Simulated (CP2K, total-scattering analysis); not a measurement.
# A molecular-dynamics model of PbCl2 and its diffraction

Aim: the structure of PbCl2 at 850 K, and the X-ray and neutron patterns it would give.

Method: ab initio molecular dynamics with CP2K (LDA, Gaussian and plane waves, DZVP-MOLOPT-SR basis, GTH potentials, 280 Ry, CSVR thermostat, no spin, fixed volume). Composition: Pb 33.3, Cl 66.7 atom %; 72 atoms. The average runs over 3.5 ps of 72 atoms, so shells between rare elements are rough. Mean temperature 852 K, largest m.s.d. 7.34 Å², energy drift -2 meV an atom (last third less first, no steady trend); the first quarter of the run is discarded. Preparation: a classical melt of ZrO2 with the elements renamed and the cell rescaled, then 1.3 ps at 980 K with a cheaper basis (mean temperature of the first stage 936 K), too short to forget the start in full.

## The run

The step of 4 fs has to resolve the fastest vibration, that of the lightest atoms and stiffest bonds. The volume is fixed, since the run is too short for a cell to find its own. One k-point, Γ, is the usual economy for a cell of this size. Orbital transformation skips diagonalisation and needs a gap, which this system has.

Contents of md.inp:

```
&GLOBAL
  PROJECT md
  RUN_TYPE MD
  PRINT_LEVEL LOW
  WALLTIME 5557
&END GLOBAL
&FORCE_EVAL
  METHOD QUICKSTEP
  &DFT
    BASIS_SET_FILE_NAME BASIS_MOLOPT
    POTENTIAL_FILE_NAME GTH_POTENTIALS
    &MGRID
      CUTOFF 280
      REL_CUTOFF 40
    &END MGRID
    &QS
      EPS_DEFAULT 1.0E-10
      EXTRAPOLATION ASPC
      EXTRAPOLATION_ORDER 3
    &END QS
    &SCF
      SCF_GUESS ATOMIC
      EPS_SCF 5.0E-6
      IGNORE_CONVERGENCE_FAILURE
      MAX_SCF 30
      &OT
        MINIMIZER DIIS
        PRECONDITIONER FULL_SINGLE_INVERSE
      &END OT
      &OUTER_SCF
        MAX_SCF 6
        EPS_SCF 5.0E-6
      &END OUTER_SCF
      &PRINT
        &RESTART OFF
        &END RESTART
      &END PRINT
    &END SCF
    &XC
      &XC_FUNCTIONAL PADE
      &END XC_FUNCTIONAL
    &END XC
  &END DFT
  &SUBSYS
    &CELL
      ABC 13.1267 13.1267 13.1267
    &END CELL
    &COORD
      Pb 10.4160 8.6409 0.4592
      Pb 3.5376 0.8502 4.4694
      Pb 12.2334 8.2083 4.5548
      Pb 1.4769 0.1595 8.7915
[... 66 atom lines left out ...]
      Cl 6.3508 8.4229 1.9130
      Cl 3.8591 6.4023 1.7767
    &END COORD
    &KIND Pb
      BASIS_SET DZVP-MOLOPT-SR-GTH
      POTENTIAL GTH-PADE-q4
    &END KIND
    &KIND Cl
      BASIS_SET DZVP-MOLOPT-SR-GTH
      POTENTIAL GTH-PADE-q7
    &END KIND
  &END SUBSYS
  STRESS_TENSOR NONE
&END FORCE_EVAL
&MOTION
  &MD
    ENSEMBLE NVT
    STEPS 6000
    TIMESTEP 4
    TEMPERATURE 850
    &THERMOSTAT
      TYPE CSVR
      &CSVR
        TIMECON 30
      &END CSVR
    &END THERMOSTAT
  &END MD
  &PRINT
    &RESTART OFF
    &END RESTART
    &RESTART_HISTORY OFF
    &END RESTART_HISTORY
  &END PRINT
&END MOTION
```

```console
$ OMP_NUM_THREADS=1 mpirun -n 4 cp2k.psmp -i md.inp
```

```text
[a thinned log: between the lines shown up to 5 are left out unmarked, longer gaps are marked]
DBCSR| CPU Multiplication driver                                           BLAS (U)
 DBCSR| Multrec recursion limit                                              512 (U)
 DBCSR| Multiplication stack size                                           1000 (D)
 DBCSR| Maximum elements for images                                    UNLIMITED (U)
 DBCSR| Multiplicative factor virtual images                                   1 (U)
 DBCSR| Use multiplication densification                                       T (D)
 DBCSR| Multiplication size stacks                                             3 (U)
 DBCSR| Use memory pool for CPU allocation                                     F (U)
 DBCSR| Number of 3D layers                                               SINGLE (U)
 DBCSR| Use MPI memory allocation                                              F (U)
 DBCSR| Use RMA algorithm                                                      F (U)
 DBCSR| Use Communication thread                                               T (U)
 DBCSR| Communication thread load                                             87 (D)
 DBCSR| MPI: My process id                                                     0
[... 15 lines left out ...]
 GLOBAL| Diagonalization library                                       ScaLAPACK
[... 28 lines left out ...]
 **   ##  ## ##  ##   ##  ##  ##      ####     ###    ##   ######   ######    **
[... 28 lines left out ...]
                        max_scf_history:                                       0
[... 28 lines left out ...]

[... 28 lines left out ...]
 MD_VEL| COM velocity             0.0000000000     0.0000000000     0.0000000000
[... 28 lines left out ...]
     3 OT DIIS     0.80E-01    0.7     0.01101376      -802.8243325853 -2.53E+00
[... 28 lines left out ...]
  Leaving inner SCF loop after reaching    30 steps.
[... 28 lines left out ...]
  Step     Update method      Time    Convergence         Total energy    Change
[... 28 lines left out ...]
 MD_INI| MD initialization
[... 28 lines left out ...]
                                         safer DIIS on
[... 28 lines left out ...]
  Exchange-correlation energy:                               -160.55319798534617
[... 28 lines left out ...]
 Number of electrons:                                                        432
[... 28 lines left out ...]
  *** SCF run converged in     5 steps ***
[... 28 lines left out ...]
 MD| Kinetic energy [hartree]            0.258938659226E+00   0.269964828403E+00
[... 11 lines left out ...]
 MD| ---------------------------------------------------------------------------
 MD|                                          Instantaneous             Averages
 MD| CPU time per MD step [s]                      4.728087             4.776775
 MD| Energy drift per atom [K]          -0.738620512452E+00   0.273258089657E+00
 MD| Potential energy [hartree]         -0.808736334599E+03  -0.808703462935E+03
 MD| Kinetic energy [hartree]            0.263684037461E+00   0.284274374028E+00
 MD| Temperature [K]                             781.828489           842.879252
 MD| ***************************************************************************
 MD| Estimated peak process memory after this step [MiB]                     480

 ----------------------------
```

Time and hardware: 93 min on 4 threads of Arm Neoverse V2 (shared host), peak memory 2 GiB.

## Analysis

The totals are in Faber–Ziman form. Below 4 Å⁻¹ the partials are summed on the cell's own reciprocal vectors (from 0.48 Å⁻¹) and folded with a Gaussian of σ = 0.10 Å⁻¹; above it they are transforms of g(r) out to 8.9 Å, tapered over the last 40 %. The fold lowers sharp peaks, and with so few vectors their positions are good to about 0.1 Å⁻¹. X-rays take neutral-atom form factors, neutrons coherent lengths (Pb 9.4024, Cl 9.5792 fm). G(r) = 4πrρ₀[g(r) − 1] carries the resolution of a Lorch-windowed transform up to 20 Å⁻¹. The patterns are simulated, not measured. Spin–orbit coupling is left out. The cell is small: beyond half the box only the part of each shell inside it is counted, and low-Q values rest on few vectors. It is averaged over 125 frames.

```csv
T (K),state,density (g/cm³),first clear X-ray maximum (Å⁻¹),its height (X-ray),first clear neutron maximum (Å⁻¹),its height (neutron),Pb–Cl (Å),Cl around Pb,Cl–Cl (Å),held,"D over the elements, rough (10⁻⁹ m²/s)"
850,liquid,4.900,1.57,1.31,2.31,1.41,2.73,6.90,3.62,volume,2.2 to 4.1
```

X-ray S(Q):

```csv
Q (Å⁻¹),850 K
0.8,-0.41
1.1,-0.10
1.4,1.05
1.7,1.18
2.0,0.65
2.3,0.91
2.6,1.23
2.9,1.31
3.2,1.10
3.5,0.87
3.8,0.81
4.1,0.89
4.4,1.02
4.7,1.09
5.0,1.09
5.3,1.03
5.6,0.98
5.9,0.96
6.2,0.96
6.5,0.98
6.8,1.02
7.1,1.02
7.4,1.02
7.7,1.02
8.0,1.00
8.3,0.98
8.6,0.98
8.9,0.99
```

At 850 K the maxima of S(Q), Q in Å⁻¹ (height), are X-ray: 1.57 (1.31), 2.82 (1.33), 4.82 (1.10); neutron: 2.31 (1.41), 4.86 (1.07). Its shells:

| pair | first peak (Å) | g there | first minimum (Å) | g there | neighbours | X-ray weight (f = Z) | neutron weight |
| --- | --- | --- | --- | --- | --- | --- | --- |
| Pb–Cl | 2.73 | 3.9 | 4.04 | 0.49 | 6.9 Cl per Pb, 3.5 Pb per Cl | 0.41 | 0.44 |
| Cl–Cl | 3.62 | 2.1 | 4.88 | 0.76 | 9.9 | 0.09 | 0.45 |
| Pb–Pb | 4.73 | 2.1 | 6.40 | 0.68 | 11.3 | 0.50 | 0.11 |

Bonded neighbours (only these pairs count: cutoffs Pb–Cl 4.04 Å): Pb: 5 5.3 %, 6 25 %, 7 48 %, 8 19 %, 9 2.8 %; Cl: 2 8.6 %, 3 44 %, 4 42 %, 5 5.1 %. For Pb–Cl g doesn't fall to zero at the cutoff, so those shares hang on where it is put. Cl–Pb–Cl peak at 76° and Pb–Cl–Pb peak at 98°. These counts come from 15 frames.

The tapered transform alone would put 1.39 at the X-ray maximum of 2.82 Å⁻¹, where the reciprocal vectors give 1.33; the two routes agree.

**Reading.** The first Pb–Cl shell holds 6.9 Cl at 2.73 Å, with no empty gap behind it, so neighbours come and go. The first Cl–Cl shell holds 9.9 Cl at 3.62 Å, with no empty gap behind it, so neighbours come and go. In Bhatia–Thornton form S_CC/(c₁c₂) peaks at 1.70 Å⁻¹ with 2.16, the mark of chemical order: unlike neighbours are preferred. Unlike atoms are nearest: the pair functions peak at 2.73 Å (Pb–Cl) and 3.62 Å (Cl–Cl). The ratio of these peaks, 1.33 (±0.04), compares with 1.73 for a triangle, 1.63 for a tetrahedron and 1.41 for an octahedron, and Pb has 6.9 anions. The weights that differ most between the probes (X-ray, neutron): Pb–Pb 0.50 and 0.11 and Cl–Cl 0.09 and 0.45.

[Logs are printed without paths, hosts, clocks, repeated set-up lines and the standing remarks that a program may print on its own settings, such as how far it seeks lower states.]
